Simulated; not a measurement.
# A low-energy model for RhS2 (1T sheet): bands, U and J

How strongly is the local Coulomb interaction screened in RhS2 (1T sheet)?

Method: non-magnetic LDA, then constrained RPA, plane waves, PAW.

## (1) Set-up

The cell holds 3 atoms: 1 Rh and 2 S. Cell: a = 3.456 Å, b = 3.456 Å, c = 29.617 Å, α = 90.0°, β = 90.0°, γ = 120.0°. Vacuum lies along c.

The structure was relaxed with LDA. The structure was generated from a model, not taken from a measurement. The runs that relaxed it are not among those shown. The program's search for lower electronic states was switched off, so nothing shows that the state found is the lowest. The default PAW set here is soft_2. Its files were made with PBE. The Coulomb interaction is cut off across the vacuum.

## (2) LDA bands and orbital weights

This step: DFT, LDA, plane waves, PAW.

Contents of input.yaml:

```yaml
crystal:
  lattice:
    - [0.0, 2.44376723, 2.44376723]
    - [2.44376723, -2.44376723, 0.0]
    - [17.09949059, 17.09949059, -17.09949059]
  atoms:
    - { symbol: Rh, position: [0.0, 0.0, 0.3192165679] }
    - { symbol: S, position: [0.3333333333, 0.6666666667, 0.3597275861] }
    - { symbol: S, position: [0.6666666667, 0.3333333333, 0.2787055497] }
  periodic: [true, true, false]
kpoints:
  mp_grid: { grid: [12, 12, 1] }
  band_path:
    path:
      - [0.0, 0.0, 0.0]
      - [0.5, 0.0, 0.0]
      - [0.33333333, 0.33333333, 0.0]
      - [0.0, 0.0, 0.0]
    npoints: 10
hamiltonian:
  xc: lda
scf:
  occupations: { method: gaussian, width: 0.08 }
  n_extra_bands: 19
  max_iter: 150
  lower_state_search: "off"
output:
  eigenvalues: true
  forces: true
  stress: true
  fatbands: true
  write_density: true
  write_potential: true
  elf: true
  volumetric_format: npy
```

On the command line:

```sh
$ dft run input.yaml --threads 8 --pin off --max-ram 14745MiB --backend cpu --events-out ev --progress --plain --runs-dir out
```

Numbers of over 12 decimals in the logs are rounded to 6 here.

Output:

```text
scf.n_extra_bands = 19 over 15 filled bands (N_el = 29.0): the run solves 34 bands
Engine: dft, aarch64-unknown-linux-gnu
Pseudopotentials: kind: paw
Pseudopotential: Rh, paw, valence charge 17, recommended cutoff 420 eV (normal), Rh.paw
Pseudopotential: S, paw, valence charge 6, recommended cutoff 420 eV (normal), S.paw
Functional definition: SPW92
  exchange = slater_x
  correlation = pw_c
Crystal: 3 atoms, lattice volume = 306.354 Å³
Basis set: ecut = 420 eV, 5937 PW (Γ)
Bands: 34, of which v1, the nominal top of the filled ones, is band 15 counted from 1 (14 counted from 0)
Symmetry: 12 space group operations
Space group: P-3m1 (ITA 164), of the structure as read, at distance tolerance 6.7e-5 Å
k-points: 19 of 144
Non-local potential: Rh, projectors of the file, l = 0: 3, l = 1: 2, l = 2: 2, l = 3: 1
Non-local potential: S, projectors of the file, l = 0: 2, l = 1: 2, l = 2: 2
PAW form: soft (Blöchl's): semilocal exchange-correlation on the pseudo side does not see the compensation charge
PAW frozen core: Rh, regenerated for the run's functional, and the local potential with it (the file was generated under x = pbe(κ = 0.804, μ = 0.219515), c = pbe(β = 0.066725))
PAW frozen core: S, regenerated for the run's functional, and the local potential with it (the file was generated under x = pbe(κ = 0.804, μ = 0.219515), c = pbe(β = 0.066725))
PAW one-centre angular grid: Rh, 590 points (default); XC on 64 Gauss nodes
PAW one-centre angular grid: S, 110 points (default); XC on 64 Gauss nodes
Initial density: superposition of atomic densities (neutral atoms: chi_scale 0, normalization atom), corrected by the library's trained network
Initial wavefunctions: pseudopotential atomic-orbital guess
Functional: x = slater, c = lda
SCF iter   1: F=—  HF=-8018.451245 eV  |F-HF|=—  |Δ(HF+E_count)|=         —  Δρ=3.88e-3  dr2=3.08e-2  ethr=1.77e-3  ⟨swp⟩=11.3  Hψ=5132  notcnv=0  defer=170
preconditioner: auto → LDOS  [metal: Δε(μ)=0.012 eV  Ē_g=13.690 eV  σ=0.080 eV  W_gap=0.08  n_scr=16 (ndim 8)  ℏωp=9.7 eV  f_vac=0.790  D(μ)=5.40/eV (n_scr^D=16)  β→1.0]
SCF iter   2: F=—  HF=-8018.445445 eV  |F-HF|=—  |Δ(HF+E_count)|=   5.80e-3  Δρ=1.56e-3  dr2=4.64e-3  ethr=1.06e-4  ⟨swp⟩=3.6  Hψ=1373  notcnv=0  defer=251
SCF iter   3: F=—  HF=-8018.445299 eV  |F-HF|=—  |Δ(HF+E_count)|=   1.46e-4  Δρ=4.54e-4  dr2=5.27e-4  ethr=1.60e-5  ⟨swp⟩=3.7  Hψ=958  notcnv=0  defer=251
SCF iter   4: F=—  HF=-8018.445233 eV  |F-HF|=—  |Δ(HF+E_count)|=   6.65e-5  Δρ=1.75e-4  dr2=1.65e-4  ethr=1.82e-6  ⟨swp⟩=3.6  Hψ=926  notcnv=0  defer=251
SCF iter   5: F=—  HF=-8018.445187 eV  |F-HF|=—  |Δ(HF+E_count)|=   4.61e-5  Δρ=5.50e-5  dr2=1.14e-5  ethr=5.70e-7  ⟨swp⟩=2.2  Hψ=571  notcnv=0  defer=251
SCF iter   6: F=—  HF=-8018.445148 eV  |F-HF|=—  |Δ(HF+E_count)|=   3.88e-5  Δρ=1.63e-5  dr2=1.18e-6  ethr=3.93e-8  ⟨swp⟩=2.9  Hψ=982  notcnv=0  defer=250
SCF iter   7: F=-8018.445151 eV  HF=-8018.445151 eV  |F-HF|=4.55e-7  |Δ(HF+E_count)|=   2.89e-6  Δρ=4.18e-6  dr2=8.92e-8  ethr=3.45e-10  ⟨swp⟩=31.7  Hψ=9066  notcnv=0
SCF 1 converged in 7 iterations: F = -8018.445151 eV  dr2 = 8.92e-8
  greatest PAW one-centre occupation: 1.000 electrons in one spin orbital (limit 2), on the Rh atom at site 0 (counted from 0), in its partial waves of l = 0
NSCF: frozen V_eff on 31 k-points
WARN: The output density's exchange-correlation potential varies sharply where the density is thin. Do not read a vacuum level from v_tot or v_xc, or from such a field of the output density. On a cell that repeats whose density bears no net charge and no dipole along the vacuum's axis use v_es (v_loc + v_h of the components); under efield.dipole_correction with no amplitude use v_es + v_field, which holds any externa [...]
SCF converged after 7 iterations
Free energy (F): -8018.445151 eV
Harris-Foulkes:  -8018.445151 eV  (|F-HF|=4.55e-7)
Internal energy: -8018.427760 eV  (E = F + TS)
E sigma→0 (E₀):  -8018.436456 eV
Entropy (-TS):   -0.017391 eV (-5.797 meV/atom)
Fermi energy:    -6.151636 eV
--- Per-component energies (eV) ---
  E_band       = -714.821840
  E_kinetic    = 789.114483
  E_local      = -49216.897394  (includes V_loc(G=0)·N_el)
  E_nonlocal   = 418.926381
  E_hartree    = 24016.107731
  E_xc         = -412.814490
  E_vxc        = -453.242959  (∫ρ·V_xc dr)
  E_paw        = -4601.336105  (= ΣΔE_a)
  E_vpaw       = -284.919144  (= ΣTr[D̂ρ^β])
  E_aug_tail   = 0.000733  (compensation charges beyond the density's cutoff)
  E_ewald      = 20987.542024
  E_core_change = 0.928877  (= ΣΔE_core)
  E_smearing   = -0.017391  (= −TS)
  E_closure    = -0.000000  (closes the sum)
  Σ components = -8018.445151   (vs F -8018.445151, Δ=0.00e0)
--- Forces (eV/Å), atoms counted from 1 ---
  atom   1  Rh     0.00000000     0.00000000     0.00000000
  atom   2  S      0.02328884     0.02328884    -0.02328884
  atom   3  S     -0.02328884    -0.02328884     0.02328884
  max |Σ_I F_I| component: 3.47e-18 eV/Å
--- 2D stress c σ (N/m, compression-positive) ---
       -0.038454       0.019227      -0.019227
        0.019227      -0.038454      -0.019227
       -0.019227      -0.019227      -0.038454
  P = ½ c Tr σ = -0.0577 N/m
--- Band table (eV; the first three rows and the last of 19) ---
  k-point 0: bands = [... 11 lower, -7.0713, -6.4071, -6.3370, -6.3370, -2.7432, -2.7432, -0.6641 (-0.6648°), -0.5519 (-0.5530°), ... 15 higher]
  k-point 1: bands = [... 11 lower, -6.9044, -6.8778, -6.2570, -6.0451, -3.1963, -2.8709, -0.5077 (-0.5086°), -0.3847 (-0.3864°), ... 15 higher]
  k-point 2: bands = [... 11 lower, -7.3247, -6.5620, -6.1633, -5.9594, -3.9851, -3.1103, -0.1244 (-0.1255°), -0.0144 (-0.0165°), ... 15 higher]
  k-point 18: bands = [... 11 lower, -8.5692, -8.1018, -6.5163, -6.5163, -3.9289, -3.9289, 1.8230, 2.7755, ... 15 higher]
  ° read free of the cell's end (the report's vacuum.weakly_bound_levels)
```

The job ended after 3.8 s (8 threads of Arm Neoverse V2, shared host; peak memory 0.83 GiB; 27 s of CPU time).

The electronic bands at the labelled points (eV, zero at the Fermi level):

| point | band 12 | band 13 | band 14 | band 15 | band 16 | band 17 | band 18 | band 19 |
| --- | --- | --- | --- | --- | --- | --- | --- | --- |
| Γ | -0.92 | -0.26 | -0.19 | -0.19 | 3.41 | 3.41 | 5.49 | 5.60 |
| halfway | -1.43 | -0.42 | -0.15 | 0.03 | 1.88 | 2.93 | 6.35 | 6.70 |
| M | -1.67 | -1.59 | -1.56 | -0.97 | 3.06 | 3.15 | 6.36 | 6.66 |
| halfway | -2.08 | -1.72 | -0.89 | -0.39 | 2.37 | 2.81 | 7.20 | 7.73 |
| K | -2.42 | -1.95 | -0.36 | -0.36 | 2.22 | 2.22 | 7.97 | 8.93 |
| halfway | -1.41 | -0.73 | -0.21 | 0.13 | 2.14 | 2.34 | 6.83 | 6.90 |
| Γ | -0.92 | -0.26 | -0.19 | -0.19 | 3.41 | 3.41 | 5.49 | 5.60 |

Of the projections kept (Rh 4d, S 3p), the largest for each band there; the rest of the weight can lie on other orbitals:

| point | band 12 | band 13 | band 14 | band 15 | band 16 | band 17 | band 18 | band 19 |
| --- | --- | --- | --- | --- | --- | --- | --- | --- |
| Γ | S 3p 0.98 | Rh 4d 0.55 | S 3p 0.98 | S 3p 0.98 | S 3p 0.66 | S 3p 0.66 | S 3p 0.02 | - |
| M | Rh 4d 0.83 | S 3p 0.98 | Rh 4d 1.00 | Rh 4d 0.70 | S 3p 0.51 | S 3p 0.65 | S 3p 0.12 | S 3p 0.01 |
| K | S 3p 0.97 | Rh 4d 0.96 | Rh 4d 0.59 | Rh 4d 0.59 | S 3p 0.53 | S 3p 0.53 | S 3p 0.09 | Rh 4d 0.02 |
| Γ | S 3p 0.98 | Rh 4d 0.55 | S 3p 0.98 | S 3p 0.98 | S 3p 0.66 | S 3p 0.66 | S 3p 0.02 | - |

Valence density in the ca plane at fractional y = 0.333, with atoms of S within 0.2 Å of it. It is the smooth field of the valence electrons, not physical close to the nuclei.

Ten even steps from '0' (0.0 e/Å³) to '9' (1.1 e/Å³), each cell a mean:
```
00000000000000000014665322211000000000000000
00000000000000000148998421000000000000000000
00000000000000000269449520000000000000000000
00000000000000000159779420000000000000000000
00000000000000000136896321110000000000000000
00000000000000000012343333221100000000000000
00000000000000000000123455543100000000000000
00000000000000000000113565553100000000000000
00000000000000000001223444432100000000000000
```
Columns run along c (16.0 Å, from fractional 0.03 to 0.57 of the cell), rows up along a (3.5 Å). Atoms in or near the plane, at fractional coordinates: S at (0.28, 0.67).

ELF in the ca plane at fractional y = 0.333, with atoms of S within 0.2 Å of it. It is the smooth field of the valence electrons, not physical close to the nuclei.

Ten even steps from '0' (0.00) to '9' (0.94), each cell a mean:
```
00000000000000024688886322333210000000000000
00000000000000147999668621110000000000000000
00000000000000258998116630000000000000000000
00000000000000257998337630000000000000000000
00000000000000136899888521121100000000000000
00000000000000002467774222455431000000000000
00000000000000000012222223677753100000000000
00000000000000000000122323688764100000000000
00000000000000000234543223567642100000000000
```
Columns run along c (16.0 Å, from fractional 0.03 to 0.57 of the cell), rows up along a (3.5 Å). Atoms in or near the plane, at fractional coordinates: S at (0.28, 0.67).

## (3) Constrained RPA: Rh t2g + anion p, bands v9 to v1, 6×6×1 mesh, medium accuracy

Constrained RPA screens the interaction with every transition except those inside the target bands, which a later many-body model would treat itself.

This step: constrained RPA on LDA, plane waves, PAW.

input.yaml, the sections that differ from step 2:

```yaml
kpoints:
  mp_grid: { grid: [12, 12, 1] }
output:
  crpa:
    kmesh: [6, 6, 1]
    target_bands: [v9, v1]
    projections:
      - { species: Rh, l: d, shell: 4, orbitals: [dxz, dyz, dxy] }
      - { species: S, l: p, shell: 3 }
  local_orbitals:
    kmesh: [12, 12, 1]
    orbitals:
      - { species: Rh, l: d, shell: 4, orbitals: [dxz, dyz, dxy] }
      - { species: S, l: p, shell: 3 }
    window: { bands: [v9, v1] }
    seedname: lo
# crystal, hamiltonian, scf: as in step 2
```

Output:

```text
[...]
Crystal: 3 atoms, lattice volume = 306.354 Å³
Basis set: ecut = 420 eV, 5937 PW (Γ)
Bands: 34, of which v1, the nominal top of the filled ones, is band 15 counted from 1 (14 counted from 0)
Symmetry: 12 space group operations
[...]
k-points: 19 of 144
[...]
SCF iter   1: F=—  HF=-8018.451204 eV  |F-HF|=—  |Δ(HF+E_count)|=         —  Δρ=3.88e-3  dr2=3.08e-2  ethr=1.77e-3  ⟨swp⟩=11.3  Hψ=5132  notcnv=0  defer=170
[...]
SCF iter   7: F=-8018.445151 eV  HF=-8018.445151 eV  |F-HF|=4.55e-7  |Δ(HF+E_count)|=   2.89e-6  Δρ=4.19e-6  dr2=8.96e-8  ethr=3.45e-10  ⟨swp⟩=20.3  Hψ=6373  notcnv=0
SCF 1 converged in 7 iterations: F = -8018.445151 eV  dr2 = 8.96e-8
[...]
NSCF: frozen V_eff on 22 k-points
[...]
cRPA screening: q 1/36
cRPA screening: q 2/36
cRPA screening: q 6/36 (q-point 3)
cRPA screening: q 10/36 (q-point 4)
cRPA screening: q 12/36 (q-point 8)
cRPA screening: q 14/36 (q-point 9)
cRPA screening: q 18/36 (q-point 10)
cRPA screening: q 22/36 (q-point 11)
cRPA screening: q 26/36 (q-point 12)
cRPA screening: q 28/36 (q-point 15)
cRPA screening: q 30/36 (q-point 16)
cRPA screening: q 34/36 (q-point 17)
cRPA screening: q 36/36 (q-point 22)
SCF converged after 7 iterations
Free energy (F): -8018.445151 eV
[...]
Internal energy: -8018.427760 eV  (E = F + TS)
E sigma→0 (E₀):  -8018.436456 eV
Entropy (-TS):   -0.017391 eV (-5.797 meV/atom)
Fermi energy:    -6.151636 eV
[...]
--- Band table (eV; the first three rows and the last of 19) ---
  k-point 0: bands = [... 11 lower, -7.0713, -6.4071, -6.3370, -6.3370, -2.7432, -2.7432, -0.6641, -0.5519, ... 15 higher]
  k-point 1: bands = [... 11 lower, -6.9044, -6.8778, -6.2570, -6.0451, -3.1963, -2.8709, -0.5077, -0.3847, ... 15 higher]
  k-point 2: bands = [... 11 lower, -7.3247, -6.5620, -6.1633, -5.9594, -3.9851, -3.1103, -0.1244, -0.0144, ... 15 higher]
  k-point 18: bands = [... 11 lower, -8.5692, -8.1018, -6.5163, -6.5163, -3.9289, -3.9289, 1.8230, 2.7755, ... 15 higher]
  the weakly bound empty levels are not read free of the cell's end (no_gap_told)
--- cRPA (band scheme, projected local orbitals): target bands 7..15 (1-based), 9 Wannier function(s), 6×6×1 mesh, 30 bands' worth read of 35 solved, ecut_chi 136.0 eV, v(q+G=0) probe_charge, pair densities all_electron ---
  χ-basis size per q: N_G = 1095..1143
  window electrons = 17.0000, filled by tetrahedron_uncorrected; constrained ε̄⁻¹(q = 0, 0) head = 0.578646; min gauge Gram eig = 0.2854
  Kanamori averages over each shell's own Wannier functions (sites counted from 0, functions from 1):
  Each shell's averages of U are screened by what lies outside the whole window alone: parameters of one model of all the shells.
    Site 0, 4D, 3 of 5 d orbitals (Wannier functions 1, 2, 3; wannier90's mr 2, 3, 5):
      screened: U = 3.8151 eV, U' = 2.8853 eV, J = 0.4526 eV
      screened, to within: U = 1.6e-2 eV, U' = 1.6e-2 eV, J = 7.6e-4 eV
      bare: V = 15.9470 eV, V' = 14.6524 eV, J = 0.6330 eV
    Site 1, 3P, 3 of 3 p orbitals (Wannier functions 4, 5, 6; wannier90's mr 1, 2, 3):
      screened: U = 3.3324 eV, U' = 2.4679 eV, J = 0.3158 eV
      screened, to within: U = 6.6e-3 eV, U' = 6.6e-3 eV, J = 7.2e-4 eV
      bare: V = 11.2855 eV, V' = 9.5478 eV, J = 0.5443 eV
    Site 2, 3P, 3 of 3 p orbitals (Wannier functions 7, 8, 9; wannier90's mr 1, 2, 3):
      screened: U = 3.3324 eV, U' = 2.4679 eV, J = 0.3158 eV
      screened, to within: U = 6.6e-3 eV, U' = 6.6e-3 eV, J = 7.2e-4 eV
      bare: V = 11.2855 eV, V' = 9.5478 eV, J = 0.5443 eV
  Hermiticity witness max|P − P†| over intra, direct and exchange elements: 1.42e-14 eV (screened), 9.63e-17 eV (bare)
  Reality witness max|Im| over intra, direct and exchange elements: 3.01e-12 eV (screened), 9.39e-12 eV (bare)
```

It took 2 min on 8 threads; peak memory 2.7 GiB; 15 min of CPU time.

This step gave:

- U: 3.815 eV
- U prime (inter-orbital): 2.885 eV
- J: 0.4526 eV
- bare V: 15.95 eV
- bare J: 0.6330 eV
- stated bound on U: 0.01542 eV
- U over bare V: 0.2392
- electrons in the window: 17.00
- head of the constrained inverse dielectric matrix: 0.5786
- least eigenvalue of the projection's overlap: 0.2854
- target functions: 9
- bands in the sums: 30
- r.m.s. miss of the model bands: 0.001374 eV
- width of the target bands: 6.397 eV
- weight of the projected orbitals in the window: 0.9529

On the Rh t2g shell, screening brings the on-site interaction from 15.9 eV down to U = 3.82 eV.

Kanamori averages over each shell's functions. Crpa shells, by row:

| site | element | shell | orbitals | U (eV) | U' (eV) | J (eV) | bare V (eV) | bare V' (eV) | bare J (eV) | bound on U (eV) |
| --- | --- | --- | --- | --- | --- | --- | --- | --- | --- | --- |
| 1 | Rh | 4D | 3 | 3.815 | 2.885 | 0.4526 | 15.95 | 14.65 | 0.633 | 0.01542 |
| 2 | S | 3P | 3 | 3.332 | 2.468 | 0.3158 | 11.29 | 9.548 | 0.5443 | 0.00652 |
| 3 | S | 3P | 3 | 3.332 | 2.468 | 0.3158 | 11.29 | 9.548 | 0.5443 | 0.00652 |

Projected local orbitals of the target window. Electronic bands along the path, in eV, zero at the Fermi level; # counts the bands kept:

| point | #6 | #7 | #8 | #9 |
| --- | --- | --- | --- | --- |
| Γ | -0.92 | -0.26 | -0.19 | -0.19 |
| halfway | -1.43 | -0.42 | -0.15 | 0.03 |
| M | -1.67 | -1.59 | -1.56 | -0.97 |
| halfway | -2.08 | -1.72 | -0.89 | -0.39 |
| K | -2.42 | -1.95 | -0.36 | -0.36 |
| halfway | -1.41 | -0.73 | -0.21 | 0.13 |
| Γ | -0.92 | -0.26 | -0.19 | -0.19 |

The same for Kohn-Sham, solved directly:

| point | #6 | #7 | #8 | #9 |
| --- | --- | --- | --- | --- |
| Γ | -0.92 | -0.26 | -0.19 | -0.19 |
| M | -1.67 | -1.59 | -1.56 | -0.97 |
| K | -2.42 | -1.95 | -0.36 | -0.36 |
| Γ | -0.92 | -0.26 | -0.19 | -0.19 |

The first set of electronic bands as a text plot (rows in eV):

```
    0.1 | **********                         *******************
   -0.2 |*****  ********            *****  **       **       ****
   -0.5 | **  **  ****  **        **  *******         *****  ***
   -0.7 | ****      ****  **   ***  **       **   ****     *****
   -1.0 |*    **        **  ***   **           ***         **   *
   -1.3 |       **    ******   ***             *****  *****
   -1.5 |         ******  ********           *****  **
   -1.8 |               *****************  **
   -2.1 |                   ***   ***    **  **
   -2.3 |***            ****   *     ********                ****
   -2.6 |   ****      **        **                         **
   -2.9 |     ********            *                      **
   -3.1 |                          *    ***           ***
   -3.4 |       **                  *****  ****     *****
   -3.7 |               ****      **         *********
   -3.9 |         ******    ********
   -4.2 |                 ****      **       *******
   -4.5 |         ********            **   **       **
   -4.7 |       **  ************        ***           ***
   -5.0 |     ******            *****             ***********
   -5.3 |*******                     ********************  ******
   -5.5 |     **********             ***     **          **
   -5.8 |               **         **
   -6.1 |                 *********
         Γ                   M           K                      Γ
```

Onsite levels, by row:

| orbital | level less Fermi level (eV) |
| --- | --- |
| Rh1 dxz | -2.188 |
| Rh1 dyz | -2.188 |
| Rh1 dxy | -2.188 |
| S2 pz | -3.087 |
| S2 px | -3.087 |
| S2 py | -3.087 |
| S3 pz | -3.087 |
| S3 px | -3.087 |
| S3 py | -3.087 |

Largest distinct elements between sites. Hoppings, by row:

| from | to | cell | distance (Å) | t (eV) |
| --- | --- | --- | --- | --- |
| S2 px | S3 px | -1 -1 0 | 4.657 | 1.15 |
| S2 py | Rh1 dyz | 1 1 0 | 2.328 | 0.7836 |
| S3 px | S2 px | 0 0 0 | 3.121 | 0.3999 |
| Rh1 dxy | Rh1 dxy | 0 1 0 | 3.456 | -0.2825 |
| S3 py | S3 px | 0 1 0 | 3.456 | -0.2165 |
| S2 px | S2 px | 0 1 0 | 3.456 | 0.2158 |
| S3 px | Rh1 dxy | 1 1 0 | 2.328 | 0.1959 |
| S3 py | S3 pz | 1 0 0 | 3.456 | -0.1578 |
| S3 px | S2 pz | 1 1 0 | 4.657 | 0.1411 |
| S3 py | Rh1 dxy | 1 -1 0 | 5.414 | -0.1357 |
| S2 py | Rh1 dxz | 1 2 0 | 4.167 | 0.1007 |
| S3 py | S2 py | 0 0 0 | 3.121 | -0.0946 |

[end of part 1 of 2]

[Paths, hosts, dates, memory and timing lines, banners, echoed tables and standing remarks are left out of the program output.]

[Logs are printed without paths, hosts, clocks, repeated set-up lines and the standing remarks that a program may print on its own settings, such as how far it seeks lower states.]

[Runs of the session that timed out or met a known fault of the program may be left out.]

[Hosts, paths, dates, database ids (printed as entryN), source tags and the programs' standing remarks are cut or masked in the printed files.]
